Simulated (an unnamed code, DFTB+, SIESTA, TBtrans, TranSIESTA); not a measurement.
# Green-function transport: phenylene between two Au chains

Which level of theory is enough for the transmission of phenylene between two Au chains? The current runs along the third cell vector; the first and last atoms are layers of the leads.

Program: SIESTA 5.4.2, TranSIESTA 5.4.2, TBtrans 5.4.2, the unnamed code and DFTB+ 25.1. Level of theory: PBE, numerical atomic orbitals (DZP), PseudoDojo norm-conserving files converted to PSML; other levels are named step by step, in the first sound run; inputs show where later runs differ. Results are calculated unless marked as measured.

## 1. Starting point

The cell holds 20 atoms: 10 Au, 6 C and 4 H. Its edges and angles: a = 10.798 Å, b = 9.000 Å, c = 30.310 Å, α = 90.0°, β = 90.0°, γ = 90.0°. Regions: left electrode layer, 3 atoms (3 Au); scattering region, 14 atoms (4 Au, 6 C and 4 H); right electrode layer, 3 atoms (3 Au). Vacuum lies along a and b. The structure's axis is c.

Coordinates:

```xyz
20
Lattice="10.7982 0.0000 0.0000 0.0000 9.0000 0.0000 0.0000 0.0000 30.3097" Properties=species:S:1:pos:R:3
Au    5.3991    4.5000    1.3000
Au    5.3991    4.5000    3.9000
Au    5.3991    4.5000    6.5000
Au    5.3991    4.5000    9.1000
Au    5.3991    4.5000   11.7000
C     5.3991    4.5000   13.7600
H     7.5482    4.5000   13.9140
H     3.2500    4.5000   13.9140
C     6.6070    4.5000   14.4574
C     4.1911    4.5000   14.4574
C     6.6070    4.5000   15.8522
C     4.1911    4.5000   15.8522
H     7.5482    4.5000   16.3956
H     3.2500    4.5000   16.3956
C     5.3991    4.5000   16.5497
Au    5.3991    4.5000   18.6097
Au    5.3991    4.5000   21.2097
Au    5.3991    4.5000   23.8097
Au    5.3991    4.5000   26.4097
Au    5.3991    4.5000   29.0097
```

## 2. One principal layer of the lead

First the electrode alone: a periodic run of one principal layer, saved for the self-energies. Its Fermi level is the reference for all that follows.

ELEC.fdf

```
SystemLabel ELEC
NumberOfAtoms 3
NumberOfSpecies 3
%block ChemicalSpeciesLabel
  1 79 Au
  2 6 C
  3 1 H
%endblock ChemicalSpeciesLabel
LatticeConstant 1.0 Ang
%block LatticeVectors
  10.798181 0.000000 0.000000
  0.000000 9.000000 0.000000
  0.000000 0.000000 7.800000
%endblock LatticeVectors
AtomicCoordinatesFormat Ang
%block AtomicCoordinatesAndAtomicSpecies
  5.399091 4.500000 1.300000 1
  5.399091 4.500000 3.900000 1
  5.399091 4.500000 6.500000 1
%endblock AtomicCoordinatesAndAtomicSpecies
XC.Functional GGA
XC.Authors PBE
PAO.BasisSize DZP
PAO.EnergyShift 0.01 Ry
PAO.SplitNorm 0.15
Mesh.Cutoff 300 Ry
ElectronicTemperature 300 K
Spin non-polarized
MaxSCFIterations 200
SCF.MustConverge true
SCF.DM.Tolerance 0.0001
SCF.H.Tolerance 0.001 eV
SCF.Mixer.Method Pulay
SCF.Mixer.Weight 0.1
SCF.Mixer.History 10
WriteMullikenPop 1
%block kgrid.MonkhorstPack
  1 0 0 0.0
  0 1 0 0.0
  0 0 40 0.0
%endblock kgrid.MonkhorstPack
Diag.ParallelOverK true
TS.HS.Save true
TS.DE.Save true
```

Started as:

```bash
OMP_NUM_THREADS=1 mpirun -n 2 siesta ELEC.fdf > dzp.lead.out
```

What it wrote:

```text
[set-up: chosen lines alone; mixer, timer, moment and ruler lines and repeats of a warning are left out throughout]
                           *  WELCOME TO SIESTA  *
reinit: Reading from file ELEC.fdf
reinit: System Label: ELEC
Semicore shell(s) with  8 electrons included in the valence for Au
%block PAO.Basis                 # Define Basis set
# WARNING: This information might be incomplete!
Au                    5                    # Species label, number of l-shells
 n=5   0   1                         # n, l, Nzeta
   2.437
   1.000
 n=6   0   2                         # n, l, Nzeta
   6.130      4.444
   1.000      1.000
 n=5   1   1                         # n, l, Nzeta
   2.867
   1.000
 n=6   1   1                         # n, l, Nzeta
   6.130
   1.000
 n=5   2   2                         # n, l, Nzeta
   4.668      3.122
   1.000      1.000
C                     2                    # Species label, number of l-shells
 n=2   0   2                         # n, l, Nzeta
   4.484      3.048
   1.000      1.000
 n=2   1   2 P   1                   # n, l, Nzeta, Polarization, NzetaPol
   5.436      3.692
   1.000      1.000
H                     1                    # Species label, number of l-shells
 n=1   0   2 P   1                   # n, l, Nzeta, Polarization, NzetaPol
   5.233      3.529
   1.000      1.000
%endblock PAO.Basis
siesta: System type = chain
initatomlists: Number of atoms, orbitals, and projectors:      3    57    75
redata: Spin configuration                          = none
redata: Mesh Cutoff                                 =   300.0000 Ry
redata: Max. number of SCF Iter                     =      200
Total number of electrons:    57.000000
siesta: k-grid: Number of k-points = 21
Attempting to read DM from file... Failed...
InitMesh: MESH = 120 x 96 x 90 = 1036800
InitMesh: Mesh cutoff (required, used) =   300.000   314.456 Ry
[...]
iscf     Eharris(eV)        E_KS(eV)     FreeEng(eV)     dDmax    Ef(eV) dHmax(eV)
   scf:    1   -12036.651677   -12069.792923   -12069.800430  2.848430 -1.172460 18.742396
   scf:    2   -12085.590881   -12078.173704   -12078.185138  0.502002 -2.380107 13.275537
   scf:    3   -12088.147225   -12086.633267   -12086.641883  1.531199 -5.377965  0.907865
   scf:    4   -12086.679475   -12086.686579   -12086.702449  0.134620 -5.147438  0.358486
   scf:    5   -12086.692992   -12086.691022   -12086.706397  0.034752 -5.261873  0.045711
   scf:    6   -12086.690972   -12086.690997   -12086.706398  0.000478 -5.265044  0.051487
   scf:    7   -12086.690577   -12086.690873   -12086.706565  0.008850 -5.254326  0.012934
   scf:    8   -12086.690951   -12086.690913   -12086.706573  0.001208 -5.256712  0.004028
mix: Pulay -- inversion failed, > SVD [rank/size] 4 / 7
   scf:    9   -12086.690927   -12086.690920   -12086.706574  0.000192 -5.257042  0.002383
   scf:   10   -12086.690923   -12086.690921   -12086.706574  0.000036 -5.257104  0.002118
   scf:   11   -12086.690924   -12086.690923   -12086.706574  0.000037 -5.257167  0.001838
   scf:   12   -12086.690930   -12086.690926   -12086.706574  0.000118 -5.257327  0.000972
   scf:   13   -12086.690934   -12086.690930   -12086.706574  0.000128 -5.257584  0.000012
   scf:   14   -12086.690930   -12086.690930   -12086.706574  0.000001 -5.257582  0.000007
SCF Convergence by DM+H criterion
max |DM_out - DM_in|         :     0.0000006511
max |H_out - H_in|      (eV) :     0.0000069448
SCF cycle converged after 14 iterations
[...]
siesta: E_KS(eV) =           -12086.6909
[...]
Max    0.000001    constrained
[...]
siesta: Final energy (eV):
siesta:  Band Struct. =   -1937.629335
siesta:       Kinetic =    3495.395825
siesta:       Hartree =    9135.549371
siesta:         Edftu =       0.000000
siesta:       Eso     =       0.000000
siesta:    Ext. field =       0.000000
siesta:         Exch. =   -2005.525194
siesta:         Corr. =    -120.420125
siesta:     Bulk bias =       0.000000
siesta:   Exch.-corr. =   -2125.945319
siesta:  Ion-electron =  -22179.362016
siesta:       Ion-ion =    -412.328791
siesta:       Ekinion =       0.000000
siesta: D3 dispersion =       0.000000
siesta:         Total =  -12086.690930
siesta:         Fermi =      -5.257582
[...]
WARNING: BASIS_ENTHALPY and BASIS_HARRIS_ENTHALPY files are deprecated. They will be removed in future releases.
[...]
Mulliken Atomic Populations:
Atom #   charge [q] valence [e]  Species
     1    -0.000000   19.000000  Au
     2    -0.000000   19.000000  Au
     3     0.000000   19.000000  Au
--------------------
 Total     0.000000
[...]
Job completed
Job completed
```

Elapsed: 8.4 s, on 2 MPI ranks of AMD EPYC 7R43, shared host; peak memory 0.48 GiB.

Numbers from this step:

```
free energy                                    : -12086.7066 eV
Fermi energy                                   : -5.258 eV
orbitals                                       : 57
largest coupling past the next principal layer : 0 eV
```

SIESTA lists orbital radii in bohr. The longest on the lead's atoms, 6.13 bohr, is 3.24 Å, so two such orbitals overlap up to 6.49 Å; the nearest atoms of layers two apart are 10.40 Å apart. The projectors of the pseudopotentials let the Hamiltonian reach a little farther than the overlap.

A principal layer may touch only the next one. The stored Hamiltonian has no element past the next layer.

(Part 1 of 6 ends here.)

[Logs are printed without paths, hosts, clocks, repeated set-up lines and the standing remarks that a program may print on its own settings, such as how far it seeks lower states.]

[Hosts, paths, dates, database ids (printed as entryN), source tags and the programs' standing remarks are cut or masked in the printed files.]

[The hand estimate by Mott's formula is printed only where it lies within 25 % of the full integral.]
